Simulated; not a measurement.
# 2H-MoOS bilayer (AA) in a perpendicular field, part 2 of 2

Wanted: the out-of-plane response of the 2H-MoOS bilayer (AA). A positive field points along +c.

Plane-wave DFT, PBE-D3(BJ), built-in PAW (the session's first sound run).

So far, work function, upper face (eV): step 3 (single point, field 0, start network, PBE D3(BJ)) 6.70; step 10 (PBE spin-orbit, k-mesh 12×12×1, other threshold) 6.71.

## Step 11: Spin splitting near the zone centre, field 0

This step: plane-wave DFT, PBE, fully relativistic PAW with spin-orbit coupling; spin splitting near the zone centre.

Levels that meet at the zone centre are followed outwards; a split that grows in proportion to k gives the Rashba parameter as ΔE/2k.

This step gave:

```
largest split over 2k that stays linear in k : 0.1027 eV Å
```

Groups of levels that meet at the zone centre and whose split, tested at two k, grows in proportion to k or stays under 1 meV; groups that fail this test are left out. Spin splitting, by row:

| level at the first point (eV from the Fermi level) | states | split at k = 0.024 1/A (eV) | split over 2k (eV Å) |
| --- | --- | --- | --- |
| -2.136 | 2 | 0.005 | 0.1027 |
| -2.111 | 2 | 2.00e-4 | 0 |
| 0.0511 | 2 | 0.001 | 0.02054 |

## Step 12: With spin-orbit coupling, k-mesh 12×12×1, field 0.1 V/Å

This step: plane-wave DFT, PBE, fully relativistic PAW with spin-orbit coupling.

The same in a field along the normal.

Input file input.yaml:

```yaml
crystal:
  lattice:
    - [2.9806977036, 0.0, 0.0]
    - [-1.4903488518, 2.5813599323, 0.0]
    - [0.0, 0.0, 26.7514608901]
  atoms:
    - { symbol: S, position: [0.3333333333, 0.6666666667, 0.3364302248] }
    - { symbol: Mo, position: [0.0, 0.0, 0.3973620507] }
    - { symbol: O, position: [0.3333333333, 0.6666666667, 0.4404593283] }
    - { symbol: S, position: [0.3333333333, 0.6666666667, 0.5595968156] }
    - { symbol: Mo, position: [0.0, 0.0, 0.6205449014] }
    - { symbol: O, position: [0.3333333333, 0.6666666667, 0.6635697752] }
kpoints:
  mp_grid: { grid: [12, 12, 1] }
  band_path: { path: [[0, 0, 0], [0.12, 0, 0]], npoints: 24 }
hamiltonian:
  xc: pbe
  pseudopotentials: { kind: paw_fr }
magnetization:
  noncollinear: true
  spin_orbit: true
scf:
  occupations: { method: fermi_dirac, width: 0.02585 }
  convergence: { dr2_threshold: 1.0e-09 }
efield:
  axis: 3
  dipole_correction: true
  ramp_position: 0.9387
  ramp_width: 0.108
  amplitude: 0.1
output:
  write_potential: true
  write_density: true
  volumetric_format: npy
```

Launch:

```console
$ dft run input.yaml --threads 4 --pin off --max-ram 6144MiB --backend cpu --events-out ev --progress --plain --runs-dir out
```

Elapsed: 17 s, on 4 threads of AMD EPYC 9R45 (Zen 5), shared host; peak memory 1.5 GiB.

This step gave:

```
energy at zero smearing : -12856.2056 eV
dipole along the normal : -0.08360 e·Å
```

The dipole is -0.0836 e·Å.

## Step 13: Spin splitting near the zone centre, field 0.1 V/Å

This step: plane-wave DFT, PBE, fully relativistic PAW with spin-orbit coupling; spin splitting near the zone centre.

Numbers from this step:

| Quantity | Value |
| --- | --- |
| largest split over 2k that stays linear in k | 0.1007 eV Å |

## Step 14: A changed input

This step: plane-wave DFT, PBE-D3(BJ), built-in PAW.

A run with a changed input: it repeats the earlier run at 0.1 V/Å with scf.eigensolver.kind to davidson, scf.occupations.method from fermi_dirac to methfessel_paxton and scf.occupations.width from 0.02585 to 0.3.

input.yaml, the sections that differ from step 12:

```yaml
kpoints:
  mp_grid: { grid: [18, 18, 1] }
  band_path:
    path: [[0, 0, 0], [0.5, 0, 0], [0.33333333, 0.33333333, 0], [0, 0, 0]]
    npoints: 16
hamiltonian:
  xc: pbe
  dispersion: d3bj
scf:
  occupations: { method: methfessel_paxton, width: 0.3 }
  convergence: { dr2_threshold: 1.0e-10 }
  eigensolver: { kind: davidson }
# crystal, efield, output: as in step 12
# magnetization: removed
```

It took 4.7 s on 4 threads; peak memory 0.59 GiB.

| quantity | this run | earlier run | difference |
| --- | --- | --- | --- |
| dipole along the normal (e·Å) | -0.08671 | -0.08369 | -0.0030 |

It moves by -0.00301 e·Å.

The change shows in the results, which are not taken further.

## Step 15: Varying the input

Another changed input: it repeats the earlier run at 0.1 V/Å with scf.mixing.algorithm to broyden, scf.mixing.beta to 0.3 and scf.mixing.ndim to 4.

input.yaml: that of step 14 with these lines changed.

```diff
@@ -21,5 +21,5 @@
 scf:
-  occupations: { method: methfessel_paxton, width: 0.3 }
+  occupations: { method: fermi_dirac, width: 0.02585 }
   convergence: { dr2_threshold: 1.0e-10 }
-  eigensolver: { kind: davidson }
+  mixing: { algorithm: broyden, beta: 0.3, ndim: 4 }
 efield:
```

Run time: 4.7 s. Hardware: 4 threads; peak memory 0.65 GiB.

This step gave:

* energy at zero smearing: -12855.5038 eV
* dipole along the normal: -0.08370 e·Å

Electronic bands along the path, in eV, zero at the Fermi level:

| point | band 23 | band 24 | band 25 | band 26 | band 27 | band 28 | band 29 | band 30 |
| --- | --- | --- | --- | --- | --- | --- | --- | --- |
| Γ | -2.13 | -2.13 | -1.21 | 0.04 | 0.86 | 0.86 | 1.50 | 1.50 |
| halfway | -2.67 | -2.47 | -2.28 | -1.09 | 0.46 | 0.77 | 1.38 | 1.84 |
| M | -2.84 | -2.29 | -2.06 | -1.09 | 0.80 | 1.01 | 2.01 | 2.09 |
| halfway | -3.29 | -2.82 | -2.23 | -1.00 | 0.38 | 1.38 | 1.62 | 2.24 |
| K | -3.79 | -2.98 | -2.24 | -1.00 | -0.04 | 1.19 | 1.57 | 2.14 |
| halfway | -3.11 | -2.51 | -2.29 | -1.16 | 0.32 | 0.96 | 1.27 | 1.67 |
| Γ | -2.13 | -2.13 | -1.21 | 0.04 | 0.86 | 0.86 | 1.50 | 1.50 |

| quantity | this run | earlier run | difference |
| --- | --- | --- | --- |
| dipole along the normal (e·Å) | -0.08370 | -0.08369 | -1.5e-6 |

The dipole moves by under 0.5 % or 5e-5 e·Å. The run took 20 SCF cycles against 17.

Of the bands kept, 2 cross the Fermi level on this path.

## Step 16: Summary of results

```
gap without field                                       : none
work function, upper face                               : 6.70 eV
step between the vacuum levels                          : 2.98 eV
equivalent conductor thickness, atoms held              : 10.1 Å
largest split over 2k that stays linear in k at 0 V/Å   : 0.103 eV Å
largest split over 2k that stays linear in k at 0.1 V/Å : 0.101 eV Å
```

What this shows: The induced dipole equals that of a perfect conductor 10.13 Å thick, while the outer atoms lie 8.75 Å apart. The two faces differ: the vacuum level above lies 2.98 eV higher than the one below. There is no gap over 0.03 eV, with or without the field. The main runs have no spin polarisation; a magnetic state could lie lower and would change these results. The field series itself is without spin-orbit coupling.

[Logs are printed without paths, hosts, clocks, repeated set-up lines and the standing remarks that a program may print on its own settings, such as how far it seeks lower states.]

[Hosts, paths, dates, database ids (printed as entryN), source tags and the programs' standing remarks are cut or masked in the printed files.]

[Maps of the electrostatic potential energy from the program leave out the sawtooth potential of an applied field or a dipole correction, so their vacuum need not be flat; planar profiles and work functions include it.]
